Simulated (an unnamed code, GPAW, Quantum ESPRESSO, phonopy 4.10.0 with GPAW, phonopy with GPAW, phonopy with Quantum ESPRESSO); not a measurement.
# KBe (Pm-3m): converging finite-displacement phonons, part 2 of 2

Aim: how the phonons of KBe (Pm-3m) from displaced cells move with one setting.

Quantum ESPRESSO 7.5; DFT LDA, plane waves, GBRV ultrasoft pseudopotentials (first level; the others are named where they enter).

So far, highest optical zone-centre mode (no LO-TO term) (cm⁻¹): step 5 (from forces to phonons, Quantum ESPRESSO LDA (own cell)) 238; step 7 (force constants by phonopy, cutoff 800 eV, LDA, phonopy 4.10.0 with GPAW) 238.

The structure was built from a prototype and need not be the compound's stable phase.

## Step 10: Force constants by phonopy, cutoff 200 eV

Level of this step: DFT LDA, scalar-relativistic, plane waves, GPAW PAW setups (phonopy 4.10.0 with GPAW).

phonons.py reads:

```python
import numpy as np
import phonopy

ph = phonopy.load('phonopy_disp.yaml', produce_fc=False, is_nac=False)
f = np.load('forces.npy')
ph.forces = f - f.mean(axis=1, keepdims=True)
ph.produce_force_constants()
ph.symmetrize_force_constants()
ph.run_qpoints([[0, 0, 0]])
print('THz', np.round(ph.qpoints.frequencies[0], 3))
ph.set_irreps([0, 0, 0], degeneracy_tolerance=0.05)
ph.show_irreps()
```

The run is started by

```
python phonons.py
```

The program printed:

```text
THz [-0.     0.     0.     7.174  7.174  7.174]

-------------------------------
  Irreducible representations
-------------------------------
q-point: [0. 0. 0.]
Point group: m-3m
Point group at q-point: m-3m

Original rotation matrices:

     1         2         3         4         5         6
 --------  --------  --------  --------  --------  --------
  1  0  0  -1  0  0   0 -1  0   0  1  0  -1  0  0   1  0  0
  0  1  0   0 -1  0   1  0  0  -1  0  0   0 -1  0   0  1  0
  0  0  1   0  0 -1   0  0  1   0  0 -1   0  0  1   0  0 -1

     7         8         9        10        11        12
 --------  --------  --------  --------  --------  --------
[...]
13        14        15        16        17        18
 --------  --------  --------  --------  --------  --------
[...]
37        38        39        40        41        42
[...]
43        44        45        46        47        48
[...]
Transformation matrix:

 1.000  0.000  0.000
 0.000  1.000  0.000
 0.000  0.000  1.000

[...]
C4        S4       C4^2       sgh       C2        sgd
[...]
C4^2       sgh       C2        sgd       C3        S6
[...]
C2        sgd       C3        S6        C4        S4
[...]
C3        S6        C2        sgd       C3        S6
[...]
C4        S4        C3        S6        C4        S4
[...]
C3        S6        C2        sgd       C3        S6
 --------  --------  --------  --------  --------  --------
[...]
C2        sgd       C3        S6        C4        S4
 --------  --------  --------  --------  --------  --------
[...]
0  0 -1   0  0  1   0  0 -1   0  0  1   0  0 -1   0  0  1
  0 -1  0   0  1  0  -1  0  0   1  0  0   0  1  0   0 -1  0

Character table:

  1 (  -0.000): T1u
    ( 3,   0.0) ( 3, 180.0) ( 1,   0.0) ( 1, 180.0) ( 1, 180.0) ( 1,   0.0)
    ( 1,   0.0) ( 1, 180.0) ( 1, 180.0) ( 1,   0.0) ( 1, 180.0) ( 1,   0.0)
    ( 1, 180.0) ( 1,   0.0) ( 1, 180.0) ( 1,   0.0) ( 0,   0.0) ( 0,   0.0)
[...]
4 (   7.174): T1u
[...]
( 0,   0.0) ( 0,   0.0) ( 1, 180.0) ( 1,   0.0) ( 0,   0.0) ( 0,   0.0)
    ( 1, 180.0) ( 1,   0.0) ( 0,   0.0) ( 0,   0.0) ( 1,   0.0) ( 1, 180.0)
```

The highest optical mode goes from 237.9 cm⁻¹ in the first run to 239.3 cm⁻¹ in the same cell.

## Step 11: Side by side: Quantum ESPRESSO LDA GBRV ultrasoft 45 (own cell) and GPAW LDA 200

Modes are paired by rank here, not by symmetry.

Worked out from the results:

- root-mean-square difference: 1.37 cm⁻¹
- largest difference: 1.37 cm⁻¹

Mode numbers are those of the first run; the acoustic modes at Γ are left out. Frequencies side by side, by row:

| q (reciprocal lattice) | mode | Quantum ESPRESSO LDA GBRV ultrasoft 45 (own cell) (cm⁻¹) | GPAW LDA 200 (cm⁻¹) |
| --- | --- | --- | --- |
| 0 0 0 | 4 | 237.9 | 239.3 |
| 0 0 0 | 5 | 237.9 | 239.3 |
| 0 0 0 | 6 | 237.9 | 239.3 |

The largest difference on the solved modes is 1.37 cm⁻¹, 0.58 % of the first level's highest frequency.

## Step 12: Forces on displaced atoms, cutoff 300 eV

forces.py reads:

```python
import os
import numpy as np
from ase.io import read, write
from gpaw import GPAW, PW, FermiDirac
from glob import glob
from ase.parallel import parprint, world

def calculator(label):
    return GPAW(mode=PW(300), xc='LDA', kpts={'size': (12, 12, 12), 'gamma': True}, occupations=FermiDirac(0.1),
                convergence={'forces': 1e-4, 'density': 1e-7}, maxiter=200, txt=label + '.txt')

forces = []
for name in sorted(glob('POSCAR-*')):
    atoms = read(name, format='vasp')
    atoms.calc = calculator(name.replace('POSCAR', 'disp'))
    forces.append(atoms.get_forces())
    parprint(name, 'energy', round(atoms.get_potential_energy(), 6), 'eV  largest force', round(float(abs(forces[-1]).max()), 5), 'eV/A', flush=True)
if world.rank == 0:
    np.save('forces.npy', np.array(forces))
```

POSCAR reads:

```
Be K 
 1.0000000000000000
     3.8326021000000017    0.0000000000000000    0.0000000000000000
     0.0000000000000000    3.8326021000000017    0.0000000000000000
     0.0000000000000000    0.0000000000000000    3.8326021000000017
 Be  K  
   1   1
Direct
  0.0000000000000000  0.0000000000000000  0.0000000000000000
  0.5000000000000000  0.5000000000000000  0.5000000000000000
```

displace.py reads:

```python
import phonopy
from phonopy.interface.calculator import read_crystal_structure, write_supercells_with_displacements

cell, info = read_crystal_structure('POSCAR', interface_mode='vasp')
ph = phonopy.Phonopy(cell, supercell_matrix=[1, 1, 1], primitive_matrix='P')
ph.generate_displacements(distance=0.02)
write_supercells_with_displacements('vasp', ph.supercell, ph.supercells_with_displacements)
ph.save('phonopy_disp.yaml')
print(len(ph.supercells_with_displacements), 'displaced supercells of', len(ph.supercell), 'atoms')
```

The run is started by

```
python displace.py
mpirun -n 4 gpaw python forces.py
```

The program printed:

```text
POSCAR-001 energy -2.849684 eV  largest force 0.03065 eV/A
POSCAR-002 energy -2.849684 eV  largest force 0.03065 eV/A
```

The largest force component is 0.031 eV/Å.

## Step 13: Force constants by phonopy, cutoff 300 eV

phonons.py is that of step 10.

The run is started by

```
python phonons.py
```

The program printed:

```text
THz [-0.    0.    0.    7.15  7.15  7.15]

-------------------------------
  Irreducible representations
-------------------------------
q-point: [0. 0. 0.]
Point group: m-3m
Point group at q-point: m-3m

Original rotation matrices:

     1         2         3         4         5         6
 --------  --------  --------  --------  --------  --------
  1  0  0  -1  0  0   0 -1  0   0  1  0  -1  0  0   1  0  0
  0  1  0   0 -1  0   1  0  0  -1  0  0   0 -1  0   0  1  0
  0  0  1   0  0 -1   0  0  1   0  0 -1   0  0  1   0  0 -1

     7         8         9        10        11        12
 --------  --------  --------  --------  --------  --------
[...]
13        14        15        16        17        18
 --------  --------  --------  --------  --------  --------
[...]
37        38        39        40        41        42
[...]
43        44        45        46        47        48
[...]
Transformation matrix:

 1.000  0.000  0.000
 0.000  1.000  0.000
 0.000  0.000  1.000

Rotation matrices after transformation matrix:

[...]
C4        S4       C4^2       sgh       C2        sgd
[...]
C4^2       sgh       C2        sgd       C3        S6
[...]
C2        sgd       C3        S6        C4        S4
[...]
C3        S6        C2        sgd       C3        S6
[...]
C4        S4        C3        S6        C4        S4
[...]
C3        S6        C2        sgd       C3        S6
 --------  --------  --------  --------  --------  --------
[...]
C2        sgd       C3        S6        C4        S4
 --------  --------  --------  --------  --------  --------
[...]
0  0 -1   0  0  1   0  0 -1   0  0  1   0  0 -1   0  0  1
  0 -1  0   0  1  0  -1  0  0   1  0  0   0  1  0   0 -1  0

Character table:

  1 (  -0.000): T1u
    ( 3,   0.0) ( 3, 180.0) ( 1,   0.0) ( 1, 180.0) ( 1, 180.0) ( 1,   0.0)
    ( 1,   0.0) ( 1, 180.0) ( 1, 180.0) ( 1,   0.0) ( 1, 180.0) ( 1,   0.0)
    ( 1, 180.0) ( 1,   0.0) ( 1, 180.0) ( 1,   0.0) ( 0,   0.0) ( 0,   0.0)
[...]
4 (   7.150): T1u
[...]
( 0,   0.0) ( 0,   0.0) ( 1, 180.0) ( 1,   0.0) ( 0,   0.0) ( 0,   0.0)
    ( 1, 180.0) ( 1,   0.0) ( 0,   0.0) ( 0,   0.0) ( 1,   0.0) ( 1, 180.0)
```

The highest optical mode goes from 237.9 cm⁻¹ in the first run to 238.5 cm⁻¹ in the same cell.

## Step 14: The two compared: Quantum ESPRESSO LDA GBRV ultrasoft 45 (own cell) and GPAW LDA 300

Modes are paired by rank here, not by symmetry.

Worked out from the results:

```
root-mean-square difference : 0.58 cm⁻¹
largest difference          : 0.58 cm⁻¹
```

Mode numbers are those of the first run; the acoustic modes at Γ are left out. Frequencies side by side, by row:

| q (reciprocal lattice) | mode | Quantum ESPRESSO LDA GBRV ultrasoft 45 (own cell) (cm⁻¹) | GPAW LDA 300 (cm⁻¹) |
| --- | --- | --- | --- |
| 0 0 0 | 4 | 237.9 | 238.5 |
| 0 0 0 | 5 | 237.9 | 238.5 |
| 0 0 0 | 6 | 237.9 | 238.5 |

The largest difference on the solved modes is 0.58 cm⁻¹, 0.24 % of the first level's highest frequency.

## Step 15: Forces on displaced atoms, cutoff 400 eV

Changes to forces.py since step 12:

```diff
@@ -8,3 +8,3 @@
 def calculator(label):
-    return GPAW(mode=PW(300), xc='LDA', kpts={'size': (12, 12, 12), 'gamma': True}, occupations=FermiDirac(0.1),
+    return GPAW(mode=PW(400), xc='LDA', kpts={'size': (12, 12, 12), 'gamma': True}, occupations=FermiDirac(0.1),
                 convergence={'forces': 1e-4, 'density': 1e-7}, maxiter=200, txt=label + '.txt')
```

POSCAR is that of step 12.

displace.py is that of step 12.

The run is started by

```
python displace.py
mpirun -n 4 gpaw python forces.py
```

The program printed:

```text
POSCAR-001 energy -3.091945 eV  largest force 0.03047 eV/A
POSCAR-002 energy -3.091946 eV  largest force 0.03047 eV/A
```

The largest force component is 0.030 eV/Å.

## Step 16: From forces to phonons, cutoff 400 eV

phonons.py is that of step 13.

The run is started by

```
python phonons.py
```

The program printed:

```text
THz [0.    0.    0.    7.126 7.126 7.126]

-------------------------------
  Irreducible representations
-------------------------------
q-point: [0. 0. 0.]
Point group: m-3m
Point group at q-point: m-3m

Original rotation matrices:

     1         2         3         4         5         6
 --------  --------  --------  --------  --------  --------
  1  0  0  -1  0  0   0 -1  0   0  1  0  -1  0  0   1  0  0
  0  1  0   0 -1  0   1  0  0  -1  0  0   0 -1  0   0  1  0
  0  0  1   0  0 -1   0  0  1   0  0 -1   0  0  1   0  0 -1

     7         8         9        10        11        12
 --------  --------  --------  --------  --------  --------
[...]
13        14        15        16        17        18
 --------  --------  --------  --------  --------  --------
[...]
37        38        39        40        41        42
[...]
43        44        45        46        47        48
[...]
Transformation matrix:

 1.000  0.000  0.000
 0.000  1.000  0.000
 0.000  0.000  1.000

Rotation matrices after transformation matrix:

[...]
C4        S4       C4^2       sgh       C2        sgd
[...]
C4^2       sgh       C2        sgd       C3        S6
[...]
C2        sgd       C3        S6        C4        S4
[...]
C3        S6        C2        sgd       C3        S6
[...]
C4        S4        C3        S6        C4        S4
[...]
C3        S6        C2        sgd       C3        S6
 --------  --------  --------  --------  --------  --------
[...]
C2        sgd       C3        S6        C4        S4
 --------  --------  --------  --------  --------  --------
[...]
0  0 -1   0  0  1   0  0 -1   0  0  1   0  0 -1   0  0  1
  0 -1  0   0  1  0  -1  0  0   1  0  0   0  1  0   0 -1  0

Character table:

  1 (  -0.000): T1u
    ( 3,   0.0) ( 3, 180.0) ( 1,   0.0) ( 1, 180.0) ( 1, 180.0) ( 1,   0.0)
    ( 1,   0.0) ( 1, 180.0) ( 1, 180.0) ( 1,   0.0) ( 1, 180.0) ( 1,   0.0)
    ( 1, 180.0) ( 1,   0.0) ( 1, 180.0) ( 1,   0.0) ( 0,   0.0) ( 0,   0.0)
[...]
4 (   7.126): T1u
[...]
( 0,   0.0) ( 0,   0.0) ( 1, 180.0) ( 1,   0.0) ( 0,   0.0) ( 0,   0.0)
    ( 1, 180.0) ( 1,   0.0) ( 0,   0.0) ( 0,   0.0) ( 1,   0.0) ( 1, 180.0)
```

The highest optical mode goes from 237.9 cm⁻¹ in the first run to 237.7 cm⁻¹ in the same cell.

## Step 17: Side by side: Quantum ESPRESSO LDA GBRV ultrasoft 45 (own cell) and GPAW LDA 400

Modes are paired by rank here, not by symmetry.

Worked out from the results:

```yaml
root_mean_square_difference: 0.21 cm⁻¹
largest_difference: 0.21 cm⁻¹
```

Mode numbers are those of the first run; the acoustic modes at Γ are left out. Frequencies side by side, by row:

| q (reciprocal lattice) | mode | Quantum ESPRESSO LDA GBRV ultrasoft 45 (own cell) (cm⁻¹) | GPAW LDA 400 (cm⁻¹) |
| --- | --- | --- | --- |
| 0 0 0 | 4 | 237.9 | 237.7 |
| 0 0 0 | 5 | 237.9 | 237.7 |
| 0 0 0 | 6 | 237.9 | 237.7 |

The largest difference on the solved modes is 0.21 cm⁻¹, 0.088 % of the first level's highest frequency.

## Step 18: Forces on displaced atoms, cutoff 550 eV

Changes to forces.py since step 15:

```diff
@@ -8,3 +8,3 @@
 def calculator(label):
-    return GPAW(mode=PW(400), xc='LDA', kpts={'size': (12, 12, 12), 'gamma': True}, occupations=FermiDirac(0.1),
+    return GPAW(mode=PW(550), xc='LDA', kpts={'size': (12, 12, 12), 'gamma': True}, occupations=FermiDirac(0.1),
                 convergence={'forces': 1e-4, 'density': 1e-7}, maxiter=200, txt=label + '.txt')
```

POSCAR is that of step 15.

displace.py is that of step 15.

The run is started by

```
python displace.py
mpirun -n 4 gpaw python forces.py
```

The program printed:

```text
POSCAR-001 energy -3.147284 eV  largest force 0.03046 eV/A
POSCAR-002 energy -3.147284 eV  largest force 0.03047 eV/A
```

The largest force component is 0.030 eV/Å.

## Step 19: From forces to phonons, cutoff 550 eV

phonons.py is that of step 16.

The run is started by

```
python phonons.py
```

The program printed:

```text
THz [0.    0.    0.    7.129 7.129 7.129]

-------------------------------
  Irreducible representations
-------------------------------
q-point: [0. 0. 0.]
Point group: m-3m
Point group at q-point: m-3m

Original rotation matrices:

     1         2         3         4         5         6
 --------  --------  --------  --------  --------  --------
  1  0  0  -1  0  0   0 -1  0   0  1  0  -1  0  0   1  0  0
  0  1  0   0 -1  0   1  0  0  -1  0  0   0 -1  0   0  1  0
  0  0  1   0  0 -1   0  0  1   0  0 -1   0  0  1   0  0 -1

     7         8         9        10        11        12
 --------  --------  --------  --------  --------  --------
[...]
13        14        15        16        17        18
 --------  --------  --------  --------  --------  --------
[...]
37        38        39        40        41        42
[...]
43        44        45        46        47        48
[...]
Transformation matrix:

 1.000  0.000  0.000
 0.000  1.000  0.000
 0.000  0.000  1.000

Rotation matrices after transformation matrix:

[...]
C4        S4       C4^2       sgh       C2        sgd
[...]
C4^2       sgh       C2        sgd       C3        S6
[...]
C2        sgd       C3        S6        C4        S4
[...]
C3        S6        C2        sgd       C3        S6
[...]
C4        S4        C3        S6        C4        S4
[...]
C3        S6        C2        sgd       C3        S6
 --------  --------  --------  --------  --------  --------
[...]
C2        sgd       C3        S6        C4        S4
 --------  --------  --------  --------  --------  --------
[...]
0  0 -1   0  0  1   0  0 -1   0  0  1   0  0 -1   0  0  1
  0 -1  0   0  1  0  -1  0  0   1  0  0   0  1  0   0 -1  0

Character table:

  1 (  -0.000): T1u
    ( 3,   0.0) ( 3, 180.0) ( 1,   0.0) ( 1, 180.0) ( 1, 180.0) ( 1,   0.0)
    ( 1,   0.0) ( 1, 180.0) ( 1, 180.0) ( 1,   0.0) ( 1, 180.0) ( 1,   0.0)
    ( 1, 180.0) ( 1,   0.0) ( 1, 180.0) ( 1,   0.0) ( 0,   0.0) ( 0,   0.0)
[...]
4 (   7.129): T1u
[...]
( 0,   0.0) ( 0,   0.0) ( 1, 180.0) ( 1,   0.0) ( 0,   0.0) ( 0,   0.0)
    ( 1, 180.0) ( 1,   0.0) ( 0,   0.0) ( 0,   0.0) ( 1,   0.0) ( 1, 180.0)
```

The highest optical mode goes from 237.9 cm⁻¹ in the first run to 237.8 cm⁻¹ in the same cell.

## Step 20: The two compared: Quantum ESPRESSO LDA GBRV ultrasoft 45 (own cell) and GPAW LDA 550

Modes are paired by rank here, not by symmetry.

Numbers from this step:

```yaml
root_mean_square_difference: 0.11 cm⁻¹
largest_difference: 0.11 cm⁻¹
```

Mode numbers are those of the first run; the acoustic modes at Γ are left out. Frequencies side by side, by row:

| q (reciprocal lattice) | mode | Quantum ESPRESSO LDA GBRV ultrasoft 45 (own cell) (cm⁻¹) | GPAW LDA 550 (cm⁻¹) |
| --- | --- | --- | --- |
| 0 0 0 | 4 | 237.9 | 237.8 |
| 0 0 0 | 5 | 237.9 | 237.8 |
| 0 0 0 | 6 | 237.9 | 237.8 |

The largest difference on the solved modes is 0.11 cm⁻¹, 0.046 % of the first level's highest frequency.

## Step 21: The ladder

Results are set side by side.

Optical modes at the zone centre, no LO-TO term. Levels:

| level | volume (Å³/atom) | highest (cm⁻¹) | median (cm⁻¹) | lowest optical (cm⁻¹) | imaginary modes |
| --- | --- | --- | --- | --- | --- |
| Quantum ESPRESSO LDA GBRV ultrasoft 45 (own cell) | 28.15 | 237.9 | 237.9 | 237.9 | 0 |
| GPAW LDA 800 | 28.15 | 237.8 | 237.8 | 237.8 | 0 |
| GPAW LDA 200 | 28.15 | 239.3 | 239.3 | 239.3 | 0 |
| GPAW LDA 300 | 28.15 | 238.5 | 238.5 | 238.5 | 0 |
| GPAW LDA 400 | 28.15 | 237.7 | 237.7 | 237.7 | 0 |
| GPAW LDA 550 | 28.15 | 237.8 | 237.8 | 237.8 | 0 |

The highest mode spans 237.7 to 239.3 cm⁻¹ over the rows.

## Step 22: What came out

| Property | Result |
| --- | --- |
| space group after relaxation | Pm-3m |
| highest and lowest optical mode, Quantum ESPRESSO LDA GBRV ultrasoft 45 (own cell) | 238 and 238 cm⁻¹ |
| highest and lowest optical mode, GPAW LDA 800 | 238 and 238 cm⁻¹ |
| highest and lowest optical mode, GPAW LDA 200 | 239 and 239 cm⁻¹ |
| highest and lowest optical mode, GPAW LDA 300 | 238 and 238 cm⁻¹ |
| highest and lowest optical mode, GPAW LDA 400 | 238 and 238 cm⁻¹ |
| highest and lowest optical mode, GPAW LDA 550 | 238 and 238 cm⁻¹ |
| highest optical zone-centre mode (no LO-TO term) (first level) | 237.9 cm⁻¹ |

What this shows: Beside GPAW LDA 800, GPAW LDA 200, GPAW LDA 300, GPAW LDA 400 and GPAW LDA 550 hold all modes within the tolerance of 2 cm⁻¹, so every setting tried is enough at that level. Against the plane-wave reference GPAW LDA 800 misses by 0.025 % of its highest frequency (root mean square), an offset that the series doesn't resolve (program, basis, potentials). With Quantum ESPRESSO LDA the optical modes of KBe at the zone centre lie at 238 cm⁻¹, so it is stable at Γ. No row of the table has an imaginary mode at the zone centre; other wavevectors were not solved. All members share one cell. These are harmonic frequencies at zero temperature: anharmonic shifts and linewidths and thermal expansion are left out. In a metal the frequencies hang on the k mesh and the smearing, most of all near Kohn anomalies. The runs are without spin polarisation, although the cell has an odd electron count or an open d or f shell, so a magnetic state was not tested. The unnamed code's run uses PAW files made for PBE under another functional. The structure is a hypothetical one, built on a prototype. The electrons are smeared by 0.1 eV in the forces, which acts like an electron temperature; in a metal or semimetal, modes can move by several per cent with it and with the k mesh.

[Host names and launcher messages were left out of these logs when they were recorded.]

[Logs are printed without paths, hosts, clocks, repeated set-up lines and the standing remarks that a program may print on its own settings, such as how far it seeks lower states.]

[Hosts, paths, dates, database ids (printed as entryN), source tags and the programs' standing remarks are cut or masked in the printed files.]
